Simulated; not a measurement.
Entries from a set of simulations; values are calculated unless marked as measured.

### TaSi2N4 bilayer (AB) in a perpendicular field

The cell holds 14 atoms: 8 N, 4 Si and 2 Ta. Cell: a = 2.951 Å, b = 2.951 Å, c = 34.911 Å, α = 90.0°, β = 90.0°, γ = 120.0°. Regions: layer 1: TaSi2N4, 7 atoms (4 N, 2 Si and 1 Ta); layer 2: TaSi2N4, 7 atoms (4 N, 2 Si and 1 Ta). Vacuum lies along c.

```
method                                        : plane-wave DFT, PBE-D3(BJ), built-in PAW (and 3 further levels or steps)
program                                       : unnamed code
settings of one run                           : cutoff 420 eV, 18×18×1 k-mesh, Fermi-Dirac occupations, smearing width 0.05 eV, collinear spin, 2 layers, stack TaSi2N4 bilayer (AB), PAW set soft 2, starting moments on N and Ta, summing to 0.01 μB
cost                                          : 10 runs, 19 min in all on 4 threads of Intel Xeon Platinum 8488C (Sapphire Rapids), shared host (the runs of this entry)
notes                                         : The run is spin-polarised, with a total moment of 0.03 μB a cell (absolute 1.45). The program’s warnings: xc potential rough in thin density. There is no gap over 0.03 eV, with or without the field. Spin-orbit coupling is left out, which matters for the bands of elements this heavy. The outer anions sit over the metal atoms, one of several polytypes of such layers and not the lowest for every compound.
gap without field                             : none
work function, upper face                     : 5.32 eV
equivalent conductor thickness, atoms held    : 17.9 Å
equivalent conductor thickness, atoms relaxed : 18.6 Å
```

The induced dipole equals that of a perfect conductor 17.90 Å thick, while the outer atoms lie 16.91 Å apart. Letting the atoms follow the field adds 0.67 Å to the equivalent conductor thickness: the ionic part of the response.

[Logs are printed without paths, hosts, clocks, repeated set-up lines and the standing remarks that a program may print on its own settings, such as how far it seeks lower states.]

[Hosts, paths, dates, database ids (printed as entryN), source tags and the programs' standing remarks are cut or masked in the printed files.]

[Maps of the electrostatic potential energy from the program leave out the sawtooth potential of an applied field or a dipole correction, so their vacuum need not be flat; planar profiles and work functions include it.]
